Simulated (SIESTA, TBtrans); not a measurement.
# 5 atomic layers of ZnSe(001), Se-terminated, between Pd(100) leads (relaxed at zero bias, lead layers held): electron transport, part 3 of 3

Aim: how much does the transmission of 5 atomic layers of ZnSe(001), Se-terminated, between Pd(100) leads (relaxed at zero bias, lead layers held) hang on the level of theory, and what does each level cost? The current runs along the third cell vector; the first and last atoms are layers of the leads.

SIESTA 5.4.2 and TBtrans 5.4.2; PBE, numerical atomic orbitals (DZP), PseudoDojo norm-conserving files converted to PSML; other levels are named step by step (the session's first sound run).

So far. Step 3 (The electrode): SIESTA lists orbital radii in bohr. The longest on the lead's atoms, 7.50 bohr, is 3.97 Å, so two such orbitals overlap up to 7.94 Å; the nearest atoms of layers two apart are 10.05 Å apart. The projectors of the pseudopotentials let the Hamiltonian reach a little farther than the overlap. Step 4 (The junction at zero bias, case PBE, DZP, periodic): This run is periodic; the leads' self-energies come in only at the next step.

In doubt: a PseudoDojo file used here is known to give poor structures and forces (steps 5, 6, 7), which bears on pressures, cells, forces and phonons.

### Step 5. Transmission at zero bias, case PBE, DZP, periodic

This step: PBE, numerical atomic orbitals (DZP), PseudoDojo norm-conserving files converted to PSML; Hamiltonian of the periodic cell between leads' self-energies (TBtrans 5.4.2).

With the Hamiltonian fixed, the transmission follows on an energy grid along the real axis; no further self-consistency is needed.

Contents of TBT.fdf:

```
TS.Voltage 0 eV
TBT.HS DEV.TSHS
%block TBT.k
  14 0 0 0.0
  0 14 0 0.0
  0 0 1 0.0
%endblock TBT.k
%block TBT.Contour.line
  from -1.02 eV to 1.02 eV
  delta 0.04 eV
  method mid-rule
%endblock TBT.Contour.line
TBT.T.Bulk true
TBT.DOS.Gf true
TBT.T.Eig 0
TBT.Elecs.Eta 0.0001 eV
%include DEV.fdf
```

Launch:

```
$ OMP_NUM_THREADS=1 mpirun -n 4 tbtrans TBT.fdf > periodic.tbt0.out
```

Log:

```text
[set-up: chosen lines alone; mixer, timer, moment and ruler lines and repeats of a warning are left out throughout]
                           *  WELCOME TO TBtrans  *
reinit: Reading from file TBT.fdf
reinit: System Label: DEV
tbt: Number of transport k-points = 100
tbt: Electronic temperature (reference)             =  300.0000 K
tbt: No applied bias
tbt:           >> Electrodes <<
tbt: >> Left
tbt:   Chemical shift                               =    0.000000 eV
tbt:   Electronic temperature                       =  300.000000 K
tbt:   Electrode self-energy imaginary Eta          =  0.1000E-03 eV
tbt: >> Right
tbt:   Chemical shift                               =    0.000000 eV
tbt:   Electronic temperature                       =  300.000000 K
tbt:   Electrode self-energy imaginary Eta          =  0.1000E-03 eV
ts:              >> TBtrans contour <<
 Left principal cell is perfect!
 Right principal cell is perfect!
Region (15): [A]-device
  [ 9 -- 23 ]
  [ 1 -- 8 ]
  [ 9 -- 14 ]
  [ 24 -- 31 ]
  [ 17 -- 23 ]
Region (3): [TRI] device region
tbt: [memory] sum of electrode and sparse: 13.341 MB
tbt: Estimated file size of DEV.TBT.nc: 11.469 MB
[...]
Currents (ensure entire Fermi function window):
Left -> Right, V [V] / I [A]:  0.00000     V /  0.00000     A
Left -> Right, V [V] / P [W]:  0.00000     V /  0.00000     W
```

Elapsed: 6.9 min, on 4 MPI ranks of Arm Neoverse V2, shared host; peak memory 0.23 GiB.

Numbers from this step:

```yaml
transmission_at_the_fermi_level: 0.2561
open_channels_of_the_lead: 3.163
conductance: 0.2761 G₀
conductance_per_area: 1.38e14 S/m²
```

One spin. The transmission by energy, zero at the Fermi level:

energy (eV), transmission and a bar from the least value:
```
   -1.000      0.114 #####
   -0.960      0.123 ######
   -0.880      0.140 ########
   -0.840      0.164 ###########
   -0.800      0.127 ######
   -0.720      0.151 #########
   -0.680      0.154 #########
   -0.640      0.168 ###########
   -0.560      0.223 #################
   -0.520      0.227 ##################
   -0.440      0.238 ###################
   -0.400      0.269 #######################
   -0.360      0.298 ##########################
   -0.280      0.317 ############################
   -0.240      0.334 ##############################
   -0.200      0.295 ##########################
   -0.120      0.297 ##########################
   -0.080      0.323 #############################
   -0.040      0.317 ############################
    0.000      0.256 #####################
    0.040      0.270 #######################
    0.080      0.245 ####################
    0.120      0.193 ##############
    0.200      0.172 ############
    0.240      0.153 #########
    0.280      0.123 ######
    0.360      0.130 #######
    0.400      0.094 ##
    0.440      0.116 #####
    0.520      0.075 
    0.560      0.072 
    0.640      0.072 
    0.680      0.073 
    0.720      0.073 
    0.800      0.076 
    0.840      0.077 #
    0.880      0.080 #
    0.960      0.085 #
    1.000      0.088 ##
```

At the mean Fermi level; k in fractions of b1, b2. Transmission by k, the first 40 of 100 rows:

```
      k1       k2    weight        t
 -0.4286        0    0.0102   0.1791
 -0.3571        0    0.0102   0.1391
 -0.2857        0    0.0102  0.01658
 -0.2143        0    0.0102   0.6849
 -0.1429        0    0.0102   0.5646
-0.07143        0    0.0102   0.6751
       0        0  0.005102   0.6132
     0.5        0  0.005102   0.1903
 -0.4286  0.07143    0.0102    0.209
 -0.3571  0.07143    0.0102   0.1265
 -0.2857  0.07143    0.0102   0.1254
 -0.2143  0.07143    0.0102   0.5616
 -0.1429  0.07143    0.0102   0.1636
-0.07143  0.07143    0.0102   0.6628
       0  0.07143    0.0102   0.6773
 0.07143  0.07143    0.0102   0.6628
  0.1429  0.07143    0.0102   0.1636
  0.2143  0.07143    0.0102   0.5616
  0.2857  0.07143    0.0102   0.1254
  0.3571  0.07143    0.0102   0.1265
  0.4286  0.07143    0.0102    0.209
     0.5  0.07143    0.0102   0.2242
 -0.4286   0.1429    0.0102   0.1348
 -0.3571   0.1429    0.0102  0.05994
 -0.2857   0.1429    0.0102   0.2156
 -0.2143   0.1429    0.0102    0.423
 -0.1429   0.1429    0.0102   0.7207
-0.07143   0.1429    0.0102   0.1781
       0   0.1429    0.0102   0.5506
 0.07143   0.1429    0.0102   0.1781
  0.1429   0.1429    0.0102   0.7207
  0.2143   0.1429    0.0102    0.423
  0.2857   0.1429    0.0102   0.2156
  0.3571   0.1429    0.0102  0.05994
  0.4286   0.1429    0.0102   0.1348
     0.5   0.1429    0.0102  0.09088
 -0.4286   0.2143    0.0102   0.8027
 -0.3571   0.2143    0.0102  0.05698
 -0.2857   0.2143    0.0102   0.2568
 -0.2143   0.2143    0.0102    0.514
```

Mulliken DOS an atom, one spin over height of the atomic layer and energy from the Fermi level.

Ten even steps from '0' (0.03 states/eV) to '9' (1.74 states/eV), each cell a mean:
```
1000000000
1000000000
1000000000
0000000000
0000000000
1000000000
1110002110
1110001100
2110001136
3310001234
6410001456
7510001568
9510001589
8510001578
7510001566
7400000465
6400000455
6400000454
5500000454
6500000555
5500000555
5500000545
```
Columns: height of the atomic layer (Å) from 8.86 to 24.3 (not evenly spaced); rows upwards: energy from the Fermi level (eV) from -1 to 1.

One spin. Table of open channels of the lead by energy, zero at the Fermi level:

energy (eV), open channels of the lead and a bar from the least value:
```
   -1.000       4.45 ##########################
   -0.920       4.53 ###########################
   -0.800       4.30 #########################
   -0.720       4.36 #########################
   -0.600       4.65 ############################
   -0.520       4.45 ##########################
   -0.440       4.55 ###########################
   -0.320       4.73 ############################
   -0.240       4.61 ###########################
   -0.160       4.95 ##############################
   -0.040       3.65 ####################
    0.000       3.16 ################
    0.040       2.69 ############
    0.160       1.98 ######
    0.240       1.47 ##
    0.320       1.19 
    0.440       1.31 #
    0.520       1.31 #
    0.600       1.29 #
    0.720       1.33 #
    0.800       1.33 #
    0.920       1.45 ##
    1.000       1.45 ##
```

One spin; device region. The density of states, device by energy, zero at the Fermi level; read off at these points:

energy (eV), density of states, device (states/eV) and a bar:
```
   -1.000       10.0 ##################
   -0.920        9.8 ##################
   -0.840       11.9 ######################
   -0.800       10.7 ####################
   -0.720        9.3 #################
   -0.600        9.8 ##################
   -0.520        9.6 #################
   -0.440       10.5 ###################
   -0.320       11.4 #####################
   -0.240       13.0 ########################
   -0.160       15.6 ##############################
   -0.040       12.4 #######################
    0.000       10.9 ####################
    0.040       11.6 ######################
    0.160        6.6 ###########
    0.200       12.5 #######################
    0.240        4.1 ######
    0.320        2.1 ##
    0.400        3.9 #####
    0.440        2.9 ###
    0.520        1.8 #
    0.600        1.5 
    0.720        1.4 
    0.800        1.3 
    0.920        1.6 
    1.000        1.5
```

The conductance is 0.276 G0. By hand: With G0 = 2e²/h = 77.48 µS, G = 0.276 × 77.48 µS = 21.4 µS, a resistance of 46.7 kΩ a cell. Per area that is a resistance of 0.00726 Ω µm², or 6.63 fΩ m² once the contact resistance of the lead's 3.189 channels (thermal mean) is taken off.

### Step 6. The junction at zero bias, case basis SZP

This step: PBE, numerical atomic orbitals (SZP), PseudoDojo norm-conserving files converted to PSML; periodic run of the junction (SIESTA 5.4.2).

Changed here: basis SZP. A smaller basis is cheaper as a rule and a larger one more complete; the conductance shows what that is worth. The electrode was run again at this level first.

Contents of DEV.fdf:

```
SystemLabel DEV
NumberOfAtoms 31
NumberOfSpecies 3
%block ChemicalSpeciesLabel
  1 46 Pd
  2 34 Se
  3 30 Zn
%endblock ChemicalSpeciesLabel
LatticeConstant 1.0 Ang
%block LatticeVectors
  3.940000 0.000000 0.000000
  0.000000 3.940000 0.000000
  0.000000 0.000000 33.135640
%endblock LatticeVectors
AtomicCoordinatesFormat Ang
%block AtomicCoordinatesAndAtomicSpecies
  0.000000 0.000000 0.985000 1
  1.970000 1.970000 0.985000 1
  1.970000 0.000000 2.955000 1
  0.000000 1.970000 2.955000 1
  0.000000 0.000000 4.925000 1
  1.970000 1.970000 4.925000 1
  1.970000 0.000000 6.895000 1
  0.000000 1.970000 6.895000 1
  -0.000000 0.000000 8.887994 1
  1.970000 1.970000 8.823023 1
  1.970000 -0.000000 10.749972 1
  -0.000000 1.970000 10.914048 1
  0.000000 -0.000000 12.601397 2
  1.970000 -0.000000 14.110800 3
  1.970000 1.970000 15.583261 2
  0.000000 1.970000 17.054998 3
  0.000000 0.000000 18.565119 2
  1.970000 -0.000000 20.250161 1
  -0.000000 1.970000 20.414387 1
  0.000000 0.000000 22.276835 1
  1.970000 1.970000 22.340901 1
  1.970000 -0.000000 24.275267 1
  -0.000000 1.970000 24.268308 1
  0.000000 0.000000 26.240640 1
  1.970000 1.970000 26.240640 1
  1.970000 0.000000 28.210640 1
  0.000000 1.970000 28.210640 1
  0.000000 0.000000 30.180640 1
  1.970000 1.970000 30.180640 1
  1.970000 0.000000 32.150640 1
  0.000000 1.970000 32.150640 1
%endblock AtomicCoordinatesAndAtomicSpecies
XC.Functional GGA
XC.Authors PBE
PAO.BasisSize SZP
PAO.EnergyShift 0.01 Ry
PAO.SplitNorm 0.15
Mesh.Cutoff 300 Ry
ElectronicTemperature 300 K
Spin non-polarized
MaxSCFIterations 200
SCF.MustConverge true
SCF.DM.Tolerance 0.0001
SCF.H.Tolerance 0.001 eV
SCF.Mixer.Method Pulay
SCF.Mixer.Weight 0.05
SCF.Mixer.History 10
WriteMullikenPop 1
%block kgrid.MonkhorstPack
  8 0 0 0.0
  0 8 0 0.0
  0 0 2 0.0
%endblock kgrid.MonkhorstPack
%block TS.Elecs
  Left
  Right
%endblock TS.Elecs
%block TS.Elec.Left
  HS ELEC.TSHS
  DM-init bulk
  chemical-potential Left
  semi-inf-direction -A3
  electrode-position 1
  bulk true
  Eta 0.0001 eV
  Out-of-core true
  tbt.Out-of-core false
%endblock TS.Elec.Left
%block TS.Elec.Right
  HS ELEC.TSHS
  DM-init bulk
  chemical-potential Right
  semi-inf-direction +A3
  electrode-position end -1
  bulk true
  Eta 0.0001 eV
  Out-of-core true
  tbt.Out-of-core false
%endblock TS.Elec.Right
%block TS.ChemPots
  Left
  Right
%endblock TS.ChemPots
%block TS.ChemPot.Left
  mu V/2
  contour.eq
    begin
      C-Left
      T-Left
    end
%endblock TS.ChemPot.Left
%block TS.Contour.C-Left
  part circle
  from -150.0 eV + V/2 to -10 kT + V/2
  points 40
  method g-legendre
%endblock TS.Contour.C-Left
%block TS.Contour.T-Left
  part tail
  from prev to inf
  points 10
  method g-fermi
%endblock TS.Contour.T-Left
%block TS.ChemPot.Right
  mu -V/2
  contour.eq
    begin
      C-Right
      T-Right
    end
%endblock TS.ChemPot.Right
%block TS.Contour.C-Right
  part circle
  from -150.0 eV - V/2 to -10 kT - V/2
  points 40
  method g-legendre
%endblock TS.Contour.C-Right
%block TS.Contour.T-Right
  part tail
  from prev to inf
  points 10
  method g-fermi
%endblock TS.Contour.T-Right
TS.Elecs.Neglect.Principal true
TS.Contours.Eq.Pole 2.5 eV
%block TS.Contours.nEq
  neq
%endblock TS.Contours.nEq
%block TS.Contour.nEq.neq
  part line
  from -|V|/2 - 5 kT to |V|/2 + 5 kT
  delta 0.02 eV
  method mid-rule
%endblock TS.Contour.nEq.neq
Diag.ParallelOverK true
SaveElectrostaticPotential true
DM.UseSaveDM true
SolutionMethod diagon
TS.HS.Save true
```

Launch:

```
$ OMP_NUM_THREADS=1 mpirun -n 4 siesta DEV.fdf > szp.scf0.out
```

Log:

```text
[...]
initatomlists: Number of atoms, orbitals, and projectors:     31   406   558
siesta: k-grid: Number of k-points = 77
Attempting to read DM from file... Failed...
InitMesh: MESH = 48 x 48 x 360 = 829440
[...]
iscf     Eharris(eV)        E_KS(eV)     FreeEng(eV)     dDmax    Ef(eV) dHmax(eV)
[...]
scf:   43  -117088.676161  -117088.676161  -117088.824802  0.000016 -5.084722  0.003323
   scf:   44  -117088.676161  -117088.676161  -117088.824802  0.000018 -5.084798  0.003755
   scf:   45  -117088.676138  -117088.676150  -117088.824802  0.000075 -5.084943  0.002782
   scf:   46  -117088.676152  -117088.676151  -117088.824802  0.000026 -5.084933  0.000881
[...]
SCF Convergence by DM+H criterion
max |DM_out - DM_in|         :     0.0000261974
max |H_out - H_in|      (eV) :     0.0008809489
SCF cycle converged after 46 iterations
siesta:         Total = -117088.676151
siesta:         Fermi =      -5.084933
Job completed
```

It took 4.8 min on 4 MPI ranks; peak memory 1.3 GiB.

This step gave:

```yaml
free_energy: -117088.8248 eV
fermi_energy: -5.085 eV
orbitals: 406
lead_step: -0.003345 eV
```

Counted from each run's Fermi level, the end layer's on-site energies lie 0.0033 eV from those of the bulk electrode, a small step on average.

### Step 7. Transmission at zero bias, case basis SZP

This step: PBE, numerical atomic orbitals (SZP), PseudoDojo norm-conserving files converted to PSML; Hamiltonian of the periodic cell between leads' self-energies (TBtrans 5.4.2).

TBT.fdf is that of step 5.

Launch:

```
$ OMP_NUM_THREADS=1 mpirun -n 4 tbtrans TBT.fdf > szp.tbt0.out
```

Log:

```text
[set-up: chosen lines alone; mixer, timer, moment and ruler lines and repeats of a warning are left out throughout]
                           *  WELCOME TO TBtrans  *
reinit: Reading from file TBT.fdf
reinit: System Label: DEV
tbt: Number of transport k-points = 100
tbt: Electronic temperature (reference)             =  300.0000 K
tbt: No applied bias
tbt:           >> Electrodes <<
tbt: >> Left
tbt:   Chemical shift                               =    0.000000 eV
tbt:   Electronic temperature                       =  300.000000 K
[...]
tbt:   Electronic temperature                       =  300.000000 K
tbt:   Electrode self-energy imaginary Eta          =  0.1000E-03 eV
ts:              >> TBtrans contour <<
 Left principal cell is perfect!
 Right principal cell is perfect!
Region (15): [A]-device
  [ 9 -- 23 ]
  [ 1 -- 8 ]
  [ 9 -- 14 ]
  [ 24 -- 31 ]
  [ 17 -- 23 ]
Region (3): [TRI] device region
tbt: [memory] sum of electrode and sparse: 8.162 MB
tbt: Estimated file size of DEV.TBT.nc: 7.966 MB
[...]
Currents (ensure entire Fermi function window):
Left -> Right, V [V] / I [A]:  0.00000     V /  0.00000     A
Left -> Right, V [V] / P [W]:  0.00000     V /  0.00000     W
```

Wall time 2.3 min (4 MPI ranks); peak memory 0.2 GiB.

Numbers from this step:

- transmission at the Fermi level: 0.2387
- open channels of the lead: 3.078
- conductance: 0.2432 G₀
- conductance per area: 1.21e14 S/m²

One spin. The transmission by energy, zero at the Fermi level:

```
energy (eV)  transmission
     -1.000        0.0881
     -0.960        0.0899
     -0.880         0.114
     -0.840         0.116
     -0.800         0.124
     -0.720         0.115
     -0.680         0.117
     -0.640         0.126
     -0.560         0.174
     -0.520         0.187
     -0.440         0.169
     -0.400         0.202
     -0.360         0.209
     -0.280         0.253
     -0.240         0.268
     -0.200         0.268
     -0.120         0.238
     -0.080         0.270
     -0.040         0.276
      0.000         0.239
      0.040         0.233
      0.080         0.190
      0.120         0.183
      0.200         0.153
      0.240         0.125
      0.280         0.107
      0.360         0.103
      0.400        0.0756
      0.440        0.0827
      0.520        0.0501
      0.560        0.0478
      0.640        0.0444
      0.680        0.0434
      0.720        0.0436
      0.800        0.0435
      0.840        0.0441
      0.880        0.0447
      0.960        0.0461
      1.000        0.0468
```

The conductance is 0.243 G0, 12 % under that of the case PBE, DZP, periodic. Per area that is a resistance of 0.00824 Ω µm², or 7.58 fΩ m² once the contact resistance of the lead's 3.059 channels (thermal mean) is taken off.

### Step 8. Levels compared

This step: transmission of one junction over levels of basis, functional and code, with cost (SIESTA post-processed).

The levels are set side by side. They share one geometry, unless a row names other leads, so they differ by the settings that each row names.

Times from shared hosts. Ladder, by row:

```
             level  program  T at E_F, sum over listed spins  conductance (G0)  r.m.s. of T(E) from the first row  core-minutes, all zero-bias steps
PBE, DZP, periodic  TBtrans                           0.2561            0.2761                                  0                              75.26
         basis SZP  TBtrans                           0.2387            0.2432                            0.04179                              29.16
```

1e-10 stands for smaller values and for energies where a level's lead has no channel. The transmission by energy, zero at the Fermi level:

```
energy (eV)  PBE, DZP, periodic  basis SZP
     -1.000               0.114     0.0881
     -0.920               0.132      0.103
     -0.840               0.164      0.116
     -0.800               0.127      0.124
     -0.720               0.151      0.115
     -0.600               0.193      0.142
     -0.520               0.227      0.187
     -0.440               0.238      0.169
     -0.320               0.302      0.227
     -0.240               0.334      0.268
     -0.160               0.316      0.253
     -0.080               0.323      0.270
     -0.040               0.317      0.276
      0.000               0.256      0.239
      0.040               0.270      0.233
      0.160               0.202      0.180
      0.240               0.153      0.125
      0.320              0.0972     0.0887
      0.360               0.130      0.103
      0.440               0.116     0.0827
      0.520              0.0751     0.0501
      0.600              0.0721     0.0454
      0.720              0.0735     0.0436
      0.800              0.0758     0.0435
      0.920              0.0824     0.0454
      1.000              0.0876     0.0468
```

### Step 9. What came out

| Item | Value |
| --- | --- |
| conductance, PBE, DZP, periodic | 0.276 G₀ |
| conductance, basis SZP | 0.243 G₀ |
| largest force component left on a free atom in the relaxation shown, at its settings | 0.0871 eV/Å |

What this shows: The conductance is 0.276 G0 by PBE, DZP, periodic and spans 0.243 (basis SZP) to 0.276 G0 (PBE, DZP, periodic) over the 2 levels of the ladder counted here; side tests aren't counted. So the choice hardly matters here. In the case PBE, DZP, periodic the junction passes 8.7 % of what the lead's channels allow. Among rungs that give a conductance the cost spans 29 to 75 core-minutes on shared hosts, where costs within about 30 % count as alike and the number of cycles enters too; no other level comes within 10 % of the conductance by PBE, DZP, periodic. In the case basis SZP T(E) doesn't run one way near the Fermi level; it lies from 0.19 to 0.28 within 0.08 eV. The transverse mesh and the energy step were not refined, so the conductance is not shown to be converged. The barrier is strained to the lead's lattice, with one termination and registry; semilocal functionals give it too small a gap. Of the session's 8 records, 1 is not shown: repeated electrode runs and relaxations, cycles of the same form as earlier ones, some side tests of settings, or summaries that rest on unsound runs.

[Logs are printed without paths, hosts, clocks, repeated set-up lines and the standing remarks that a program may print on its own settings, such as how far it seeks lower states.]

[Hosts, paths, dates, database ids (printed as entryN), source tags and the programs' standing remarks are cut or masked in the printed files.]

[The hand estimate by Mott's formula is printed only where it lies within 25 % of the full integral.]
